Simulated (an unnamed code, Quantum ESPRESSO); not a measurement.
**InP (001), zinc blende: a film clamped to its substrate**

A thin film takes the in-plane lattice of its substrate and is free along the normal. How do the free axis and the stress follow the misfit? The strained cell has c along the film normal; unstrained it is a = 4.1532 Å, b = 4.1532 Å, c = 5.8735 Å, α = 90.00°, β = 90.00°, γ = 90.00°, with 4 atoms.

Calculated with Quantum ESPRESSO 7.5, PBEsol, GBRV 1.5 ultrasoft potentials, cutoff 680 eV, Fermi–Dirac smearing 0.02 eV, k-mesh 7×7×5, no spin polarisation, no spin-orbit coupling.

Relaxed positions at 0 %:

```csv
atom,x,y,z
In,0.0000,0.0000,0.0000
In,0.5000,0.5000,0.5000
P,0.5000,0.0000,0.7500
P,0.0000,0.5000,0.2500
```

```
ε∥ (%)   a (Å)   c (Å)  ε⊥ (%)  σ (GPa, tension positive)
    −3  4.0286  6.0616   3.204                      −2.99
    −1  4.1116  5.9363   1.069                      −0.96
     0  4.1532  5.8732  −0.004                      −0.02
     1  4.1947  5.8080  −1.115                       0.84
     2  4.2362  5.7406  −2.263                       1.66
     3  4.2778  5.6726  −3.421                       2.42
```

**Question.** A film of this kind shows the reflection with d = c/4 at 2θ = 61.806° (Cu Kα1, λ = 1.5406 Å). What are its in-plane strain and stress?

Least squares with y = y0 + y1 ε + y2 ε² (ε in %) gives ε⊥ = −0.010 + (−1.1032) ε + (−0.0111) ε² and σ = −0.03 + (0.901) ε + (−0.029) ε² GPa. The linear terms put the ratio of free to applied strain at −1.103 and the biaxial modulus at 90 GPa.

Bragg's law gives c = 4λ/(2 sin θ) = 5.9994 Å, so ε⊥ = 2.144 %. Solving the quadratic for the root near zero gives ε∥ = −1.99 % and σ = −1.94 GPa. The run was made at −2 % and its stress is −1.94 GPa.

For a cubic crystal strained in (001), ε⊥/ε∥ = −R with R = 2C12/C11, the modulus is C11 + C12 − 2C12²/C11 = C11(1 + R/2 − R²/2), so C11 = 96 GPa and C12 = 53 GPa.

The negative ε² term means that the crystal stiffens in compression and softens in tension.

The same fit over all rows at other levels or in other programs gives the strain ratio = −1.117 with PBEsol (Quantum ESPRESSO, PseudoDojo), −1.114 with LDA (Quantum ESPRESSO, GBRV) and −1.119 with PBEsol (unnamed code).

Measured cost of this study's runs, whether or not they are used above (InP), on shared hosts:

| program | run | level | atoms | k-mesh | cutoff | hardware | runs | wall time |
| --- | --- | --- | --- | --- | --- | --- | --- | --- |
| unnamed code | cell relaxation | PBEsol | 2 | 8×8×8 | 600 eV | 8 threads of Arm Neoverse V1 | 1 | 2.3 s |
| unnamed code | cell relaxation and bands | PBEsol | 4 | 7×7×5 | 600 eV | 8 threads of Arm Neoverse V1 | 7 | 8.2 to 11 s each |

[Logs are printed without paths, hosts, clocks, repeated set-up lines and the standing remarks that a program may print on its own settings, such as how far it seeks lower states.]
